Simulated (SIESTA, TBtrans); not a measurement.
# 2 layers of LiF(001) between Fe(100) leads (relaxed at zero bias, lead layers held): electron transport, part 3 of 4

Aim: how much does the transmission of 2 layers of LiF(001) between Fe(100) leads (relaxed at zero bias, lead layers held) hang on the level of theory, and what does each level cost? The current runs along the third cell vector; the first and last atoms are layers of the leads.

SIESTA 5.4.2 and TBtrans 5.4.2; PBE, numerical atomic orbitals (DZP), PseudoDojo norm-conserving files converted to PSML; other levels are named step by step (the session's first sound run).

So far. Step 3 (The electrode): SIESTA lists orbital radii in bohr. The longest on the lead's atoms, 6.58 bohr, is 3.48 Å, so two such orbitals overlap up to 6.96 Å; the nearest atoms of layers two apart are 10.11 Å apart. The projectors of the pseudopotentials let the Hamiltonian reach a little farther than the overlap. Step 4 (Self-consistent junction, 0 V, case PBE, DZP, periodic): This run is periodic; the leads' self-energies come in only at the next step.

## Step 5: Transmission at zero bias, case PBE, DZP, periodic

This step: PBE, numerical atomic orbitals (DZP), PseudoDojo norm-conserving files converted to PSML; Hamiltonian of the periodic cell between leads' self-energies (TBtrans 5.4.2).

T(E) comes from the Green function of the saved Hamiltonian with both leads attached, energy by energy.

TBT.fdf reads:

```
TS.Voltage 0 eV
TBT.HS DEV.TSHS
%block TBT.k
  18 0 0 0.0
  0 18 0 0.0
  0 0 1 0.0
%endblock TBT.k
%block TBT.Contour.line
  from -1.02 eV to 1.02 eV
  delta 0.04 eV
  method mid-rule
%endblock TBT.Contour.line
TBT.T.Bulk true
TBT.DOS.Gf true
TBT.T.Eig 0
TBT.Elecs.Eta 0.0001 eV
%include DEV.fdf
```

Run with:

```console
$ OMP_NUM_THREADS=1 mpirun -n 4 tbtrans TBT.fdf > periodic.tbt0.out
```

Output:

```text
[set-up: chosen lines alone; mixer, timer, moment and ruler lines and repeats of a warning are left out throughout]
                           *  WELCOME TO TBtrans  *
reinit: Reading from file TBT.fdf
reinit: System Label: DEV
tbt: Number of transport k-points = 164
tbt: Electronic temperature (reference)             =  300.0000 K
tbt: No applied bias
tbt:           >> Electrodes <<
tbt: >> Left
tbt:   Chemical shift                               =    0.000000 eV
tbt:   Electronic temperature                       =  300.000000 K
tbt:   Electrode self-energy imaginary Eta          =  0.1000E-03 eV
tbt: >> Right
tbt:   Chemical shift                               =    0.000000 eV
tbt:   Electronic temperature                       =  300.000000 K
tbt:   Electrode self-energy imaginary Eta          =  0.1000E-03 eV
ts:              >> TBtrans contour <<
 Left principal cell is perfect!
 Right principal cell is perfect!
Region (8): [A]-device
  [ 7 -- 14 ]
  [ 1 -- 6 ]
  [ 15 -- 20 ]
  [ 10 -- 14 ]
Region (3): [TRI] device region
tbt: [memory] sum of electrode and sparse: 9.107 MB
tbt: Estimated file size of DEV.TBT_UP.nc: 11.018 MB
[...]
Currents (ensure entire Fermi function window):
Left -> Right, V [V] / I [A]:  0.00000     V /  0.00000     A
Left -> Right, V [V] / P [W]:  0.00000     V /  0.00000     W
[...]
tbt: Estimated file size of DEV.TBT_DN.nc: 11.018 MB
[...]
Currents (ensure entire Fermi function window):
Left -> Right, V [V] / I [A]:  0.00000     V /  0.00000     A
Left -> Right, V [V] / P [W]:  0.00000     V /  0.00000     W
```

The job ended after 10 min (4 MPI ranks of Arm Neoverse V1, shared host; peak memory 0.29 GiB).

Numbers from this step:

* transmission of spin up: 0.003505
* transmission of spin down: 0.006813
* open channels, spin up: 1.942
* open channels, spin down: 0.8695
* conductance: 0.007461 G₀
* conductance per area: 7.22e12 S/m²

Each spin. Table of transmission by energy, zero at the Fermi level:

```
energy (eV)       up     down
     -1.000  0.00446  0.00625
     -0.920  0.00398  0.00388
     -0.840  0.00688  0.00791
     -0.800  0.00418  0.00878
     -0.720  0.00419   0.0203
     -0.600  0.00413   0.0174
     -0.520  0.00380  0.00806
     -0.440  0.00364  0.00450
     -0.320  0.00428  0.00261
     -0.240   0.0293  0.00194
     -0.160  0.00371  0.00137
     -0.040  0.00355   0.0145
      0.000  0.00351  0.00681
      0.040  0.00347   0.0249
      0.160  0.00341   1.0e-4
      0.240  0.00345  0.00141
      0.320  0.00360   2.1e-4
      0.440  0.00376   1.8e-4
      0.520  0.00388   2.4e-4
      0.600  0.00398   7.2e-4
      0.720  0.00417   9.2e-4
      0.800  0.00409  0.00196
      0.920  0.00397  0.00228
      1.000  0.00389  0.00524
```

At the mean Fermi level; k in fractions of b1, b2. Transmission by k, spin up, the first 40 of 164 rows:

```
      k1       k2    weight         t
 -0.4444        0  0.006173  0.009511
 -0.3889        0  0.006173  0.006218
 -0.3333        0  0.006173  0.002348
 -0.2778        0  0.006173   2.98e-5
 -0.2222        0  0.006173  0.002288
 -0.1667        0  0.006173    0.0109
 -0.1111        0  0.006173   0.02342
-0.05556        0  0.006173   0.03405
       0        0  0.003086   0.03816
     0.5        0  0.003086   9.22e-6
 -0.4444  0.05556  0.006173   0.00706
 -0.3889  0.05556  0.006173  0.005751
 -0.3333  0.05556  0.006173  0.002507
 -0.2778  0.05556  0.006173   2.59e-4
 -0.2222  0.05556  0.006173  0.001797
 -0.1667  0.05556  0.006173  0.009322
 -0.1111  0.05556  0.006173   0.01992
-0.05556  0.05556  0.006173   0.03008
       0  0.05556  0.006173   0.03405
 0.05556  0.05556  0.006173   0.03008
  0.1111  0.05556  0.006173   0.01992
  0.1667  0.05556  0.006173  0.009322
  0.2222  0.05556  0.006173  0.001797
  0.2778  0.05556  0.006173   2.59e-4
  0.3333  0.05556  0.006173  0.002507
  0.3889  0.05556  0.006173  0.005751
  0.4444  0.05556  0.006173   0.00706
     0.5  0.05556  0.006173  4.68e-10
 -0.4444   0.1111  0.006173  0.003028
 -0.3889   0.1111  0.006173  0.003003
 -0.3333   0.1111  0.006173  0.002021
 -0.2778   0.1111  0.006173   5.04e-4
 -0.2222   0.1111  0.006173   5.94e-4
 -0.1667   0.1111  0.006173  0.004182
 -0.1111   0.1111  0.006173   0.01169
-0.05556   0.1111  0.006173   0.01992
       0   0.1111  0.006173   0.02342
 0.05556   0.1111  0.006173   0.01992
  0.1111   0.1111  0.006173   0.01169
  0.1667   0.1111  0.006173  0.004182
```

Mulliken DOS an atom, spin up over height of the atomic layer and energy from the Fermi level.

Ten even steps from '0' (0.01 states/eV) to '9' (1.55 states/eV), each cell a mean:
```
000000
100001
100001
000000
000000
000000
000000
000000
100001
100001
200002
200002
310013
630036
410014
410014
510015
510015
620026
720027
820028
940049
```
Columns: height of the atomic layer (Å) from 9.21 to 18.4 (not evenly spaced); rows upwards: energy from the Fermi level (eV) from -1 to 1.

At the mean Fermi level; k in fractions of b1, b2. Transmission by k, spin down, the first 40 of 164 rows:

```
      k1       k2    weight         t
 -0.4444        0  0.006173  0.005718
 -0.3889        0  0.006173   2.36e-8
 -0.3333        0  0.006173   3.10e-7
 -0.2778        0  0.006173   2.32e-6
 -0.2222        0  0.006173   8.81e-6
 -0.1667        0  0.006173   6.43e-6
 -0.1111        0  0.006173   5.77e-6
-0.05556        0  0.006173   6.48e-6
       0        0  0.003086   1.52e-5
     0.5        0  0.003086  0.008666
 -0.4444  0.05556  0.006173   0.01431
 -0.3889  0.05556  0.006173   0.04164
 -0.3333  0.05556  0.006173   0.04185
 -0.2778  0.05556  0.006173     0.136
 -0.2222  0.05556  0.006173   1.17e-4
 -0.1667  0.05556  0.006173   6.48e-5
 -0.1111  0.05556  0.006173   1.73e-4
-0.05556  0.05556  0.006173   7.13e-5
       0  0.05556  0.006173   6.48e-6
 0.05556  0.05556  0.006173   7.13e-5
  0.1111  0.05556  0.006173   1.73e-4
  0.1667  0.05556  0.006173   6.48e-5
  0.2222  0.05556  0.006173   1.17e-4
  0.2778  0.05556  0.006173     0.136
  0.3333  0.05556  0.006173   0.04185
  0.3889  0.05556  0.006173   0.04164
  0.4444  0.05556  0.006173   0.01431
     0.5  0.05556  0.006173   0.01365
 -0.4444   0.1111  0.006173   5.19e-9
 -0.3889   0.1111  0.006173  0.008832
 -0.3333   0.1111  0.006173    0.0193
 -0.2778   0.1111  0.006173   1.19e-4
 -0.2222   0.1111  0.006173   4.33e-7
 -0.1667   0.1111  0.006173   1.36e-4
 -0.1111   0.1111  0.006173  0.001108
-0.05556   0.1111  0.006173   1.73e-4
       0   0.1111  0.006173   5.77e-6
 0.05556   0.1111  0.006173   1.73e-4
  0.1111   0.1111  0.006173  0.001108
  0.1667   0.1111  0.006173   1.36e-4
```

Mulliken DOS an atom, spin down over height of the atomic layer and energy from the Fermi level.

Ten even steps from '0' (0.00 states/eV) to '9' (2.37 states/eV), each cell a mean:
```
110011
110011
010010
010010
010010
010010
010010
010010
190091
020020
150051
130031
110011
110011
210012
220022
220022
320023
330033
430034
320023
420024
```
Columns: height of the atomic layer (Å) from 9.21 to 18.4 (not evenly spaced); rows upwards: energy from the Fermi level (eV) from -1 to 1.

Each spin. Open channels of the lead against energy, zero at the Fermi level:

```
energy (eV)     up   down
     -1.000   2.67   2.23
     -0.920   2.83   2.31
     -0.880   2.70   2.38
     -0.800   2.56   2.68
     -0.720   2.35   2.63
     -0.640   2.35   2.51
     -0.600   2.30   2.44
     -0.520   2.32   2.23
     -0.440   2.16   1.94
     -0.360   2.26   1.73
     -0.320   2.18   1.57
     -0.240   2.21   1.15
     -0.160   2.18   1.09
     -0.120   2.10  0.980
     -0.040   2.05  0.870
      0.000   1.94  0.870
      0.040   1.86  0.845
      0.120   1.56  0.808
      0.160   1.43  0.808
      0.240   1.21  0.783
      0.320   1.07  0.796
      0.360  0.978  0.820
      0.440  0.978  0.882
      0.520   1.05  0.814
      0.600   1.10   1.01
      0.640   1.10   1.07
      0.720   1.10   1.16
      0.800   1.10   1.23
      0.880   1.11   1.57
      0.920   1.13   1.59
      1.000   1.13   1.90
```

Each spin; device region. Density of states against energy, zero at the Fermi level; read off at these points; values in states/eV:

```
energy (eV)     up   down
     -1.000   3.76   3.89
     -0.960   5.51   3.21
     -0.920   3.30   3.10
     -0.840   4.11   3.68
     -0.800   2.91   3.54
     -0.720   2.67   3.60
     -0.680   3.17   3.42
     -0.600   2.42   3.08
     -0.520   2.23   2.74
     -0.440   2.05   2.37
     -0.320   1.93   2.07
     -0.240   5.40   1.59
     -0.160   1.56   1.55
     -0.040   1.21   2.23
      0.000   1.09   2.48
      0.040  0.974   2.83
      0.160  0.658   1.40
      0.240  0.592   11.1
      0.320  0.582  0.954
      0.440  0.603  0.735
      0.520  0.602  0.681
      0.600  0.650  0.779
      0.720  0.650  0.962
      0.800  0.718   1.05
      0.920  0.633   1.53
      1.000  0.741   1.99
```

The conductance is 0.00746 G0. That is a thermal mean; T at the Fermi level itself gives 0.00516 G0, and T(E) is not smooth near it. By hand: With G0 = 2e²/h = 77.48 µS, G = 0.00746 × 77.48 µS = 0.578 µS, a resistance of 1.73 MΩ a cell. Per area that is a resistance of 0.139 Ω µm². The largest transmission for spin up lies at normal incidence, 0.038. The largest transmission for spin down lies at k = (-0.28, 0.06), 0.14.

## Step 6: The junction at zero bias, case basis SZP

This step: PBE, numerical atomic orbitals (SZP), PseudoDojo norm-conserving files converted to PSML; periodic run of the junction (SIESTA 5.4.2).

Changed here: basis SZP. A smaller basis is cheaper as a rule and a larger one more complete; the conductance shows what that is worth. The electrode was run again at this level first.

DEV.fdf reads:

```
SystemLabel DEV
NumberOfAtoms 20
NumberOfSpecies 3
%block ChemicalSpeciesLabel
  1 26 Fe
  2 9 F
  3 3 Li
%endblock ChemicalSpeciesLabel
LatticeConstant 1.0 Ang
%block LatticeVectors
  2.830000 0.000000 0.000000
  0.000000 2.830000 0.000000
  0.000000 0.000000 27.655000
%endblock LatticeVectors
AtomicCoordinatesFormat Ang
%block AtomicCoordinatesAndAtomicSpecies
  0.000000 0.000000 0.707500 1
  1.415000 1.415000 2.122500 1
  0.000000 0.000000 3.537500 1
  1.415000 1.415000 4.952500 1
  0.000000 0.000000 6.367500 1
  1.415000 1.415000 7.782500 1
  0.000000 0.000000 9.214098 1
  1.415000 1.415000 10.563500 1
  1.415000 1.415000 12.849931 2
  0.000000 0.000000 12.790587 3
  0.000000 0.000000 14.805066 2
  1.415000 1.415000 14.864414 3
  0.000000 0.000000 17.091498 1
  1.415000 1.415000 18.440909 1
  0.000000 0.000000 19.872500 1
  1.415000 1.415000 21.287500 1
  0.000000 0.000000 22.702500 1
  1.415000 1.415000 24.117500 1
  0.000000 0.000000 25.532500 1
  1.415000 1.415000 26.947500 1
%endblock AtomicCoordinatesAndAtomicSpecies
%block DM.InitSpin
  1 2.50
  2 2.50
  3 2.50
  4 2.50
  5 2.50
  6 2.50
  7 2.50
  8 2.50
  13 2.50
  14 2.50
  15 2.50
  16 2.50
  17 2.50
  18 2.50
  19 2.50
  20 2.50
%endblock DM.InitSpin
XC.Functional GGA
XC.Authors PBE
PAO.BasisSize SZP
PAO.EnergyShift 0.01 Ry
PAO.SplitNorm 0.15
Mesh.Cutoff 300 Ry
ElectronicTemperature 300 K
Spin polarized
MaxSCFIterations 200
SCF.MustConverge true
SCF.DM.Tolerance 0.0001
SCF.H.Tolerance 0.001 eV
SCF.Mixer.Method Pulay
SCF.Mixer.Weight 0.05
SCF.Mixer.History 10
WriteMullikenPop 1
PAO.Polarization.NonPerturbative true
%block kgrid.MonkhorstPack
  10 0 0 0.0
  0 10 0 0.0
  0 0 2 0.0
%endblock kgrid.MonkhorstPack
%block TS.Elecs
  Left
  Right
%endblock TS.Elecs
%block TS.Elec.Left
  HS ELEC.TSHS
  DM-init bulk
  chemical-potential Left
  semi-inf-direction -A3
  electrode-position 1
  bulk true
  Eta 0.0001 eV
  Out-of-core true
  tbt.Out-of-core false
%endblock TS.Elec.Left
%block TS.Elec.Right
  HS ELEC.TSHS
  DM-init bulk
  chemical-potential Right
  semi-inf-direction +A3
  electrode-position end -1
  bulk true
  Eta 0.0001 eV
  Out-of-core true
  tbt.Out-of-core false
%endblock TS.Elec.Right
%block TS.ChemPots
  Left
  Right
%endblock TS.ChemPots
%block TS.ChemPot.Left
  mu V/2
  contour.eq
    begin
      C-Left
      T-Left
    end
%endblock TS.ChemPot.Left
%block TS.Contour.C-Left
  part circle
  from -110.0 eV + V/2 to -10 kT + V/2
  points 40
  method g-legendre
%endblock TS.Contour.C-Left
%block TS.Contour.T-Left
  part tail
  from prev to inf
  points 10
  method g-fermi
%endblock TS.Contour.T-Left
%block TS.ChemPot.Right
  mu -V/2
  contour.eq
    begin
      C-Right
      T-Right
    end
%endblock TS.ChemPot.Right
%block TS.Contour.C-Right
  part circle
  from -110.0 eV - V/2 to -10 kT - V/2
  points 40
  method g-legendre
%endblock TS.Contour.C-Right
%block TS.Contour.T-Right
  part tail
  from prev to inf
  points 10
  method g-fermi
%endblock TS.Contour.T-Right
TS.Elecs.Neglect.Principal true
TS.Contours.Eq.Pole 2.5 eV
%block TS.Contours.nEq
  neq
%endblock TS.Contours.nEq
%block TS.Contour.nEq.neq
  part line
  from -|V|/2 - 5 kT to |V|/2 + 5 kT
  delta 0.02 eV
  method mid-rule
%endblock TS.Contour.nEq.neq
Diag.ParallelOverK true
SaveElectrostaticPotential true
DM.UseSaveDM true
SolutionMethod diagon
TS.HS.Save true
```

Run with:

```console
$ OMP_NUM_THREADS=1 mpirun -n 4 siesta DEV.fdf > szp.scf0.out
```

Output:

```text
[...]
initatomlists: Number of atoms, orbitals, and projectors:     20   236   330
siesta: k-grid: Number of k-points = 116
Attempting to read DM from file... Failed...
InitMesh: MESH = 30 x 30 x 300 = 270000
[...]
iscf     Eharris(eV)        E_KS(eV)     FreeEng(eV)     dDmax    Ef(eV) dHmax(eV)
[...]
scf:   38   -56282.931709   -56282.931709   -56282.968727  0.000050 -4.361167  0.001991
   scf:   39   -56282.931713   -56282.931711   -56282.968729  0.000065 -4.361031  0.001737
   scf:   40   -56282.931718   -56282.931714   -56282.968732  0.000122 -4.360870  0.001461
   scf:   41   -56282.931715   -56282.931715   -56282.968733  0.000050 -4.360907  0.000980
[...]
SCF Convergence by DM+H criterion
max |DM_out - DM_in|         :     0.0000499971
max |H_out - H_in|      (eV) :     0.0009802619
SCF cycle converged after 41 iterations
siesta:         Total =  -56282.931715
siesta:         Fermi =      -4.360907
Job completed
```

Run time: 3.3 min. Hardware: 4 MPI ranks; peak memory 0.97 GiB.

Numbers from this step:

* free energy: -56282.9687 eV
* Fermi energy: -4.361 eV
* orbitals: 236

Mulliken moment by atom:

```
atom  Mulliken moment (μB)
 Fe1                  2.12
 Fe2                  2.14
 Fe3                  2.17
 Fe4                  2.17
 Fe5                  2.15
 Fe6                  2.35
 Fe7                  2.27
 Fe8                  3.15
  F9                  0.03
Li10                 -0.03
 F11                  0.03
Li12                 -0.03
Fe13                  3.15
Fe14                  2.27
Fe15                  2.35
Fe16                  2.15
Fe17                  2.17
Fe18                  2.17
Fe19                  2.14
Fe20                  2.12
```

The largest force on an atom between the electrode layers is 0.49 eV/Å.

(Continued in part 4 of 4.)

[Logs are printed without paths, hosts, clocks, repeated set-up lines and the standing remarks that a program may print on its own settings, such as how far it seeks lower states.]

[Hosts, paths, dates, database ids (printed as entryN), source tags and the programs' standing remarks are cut or masked in the printed files.]

[The hand estimate by Mott's formula is printed only where it lies within 25 % of the full integral.]
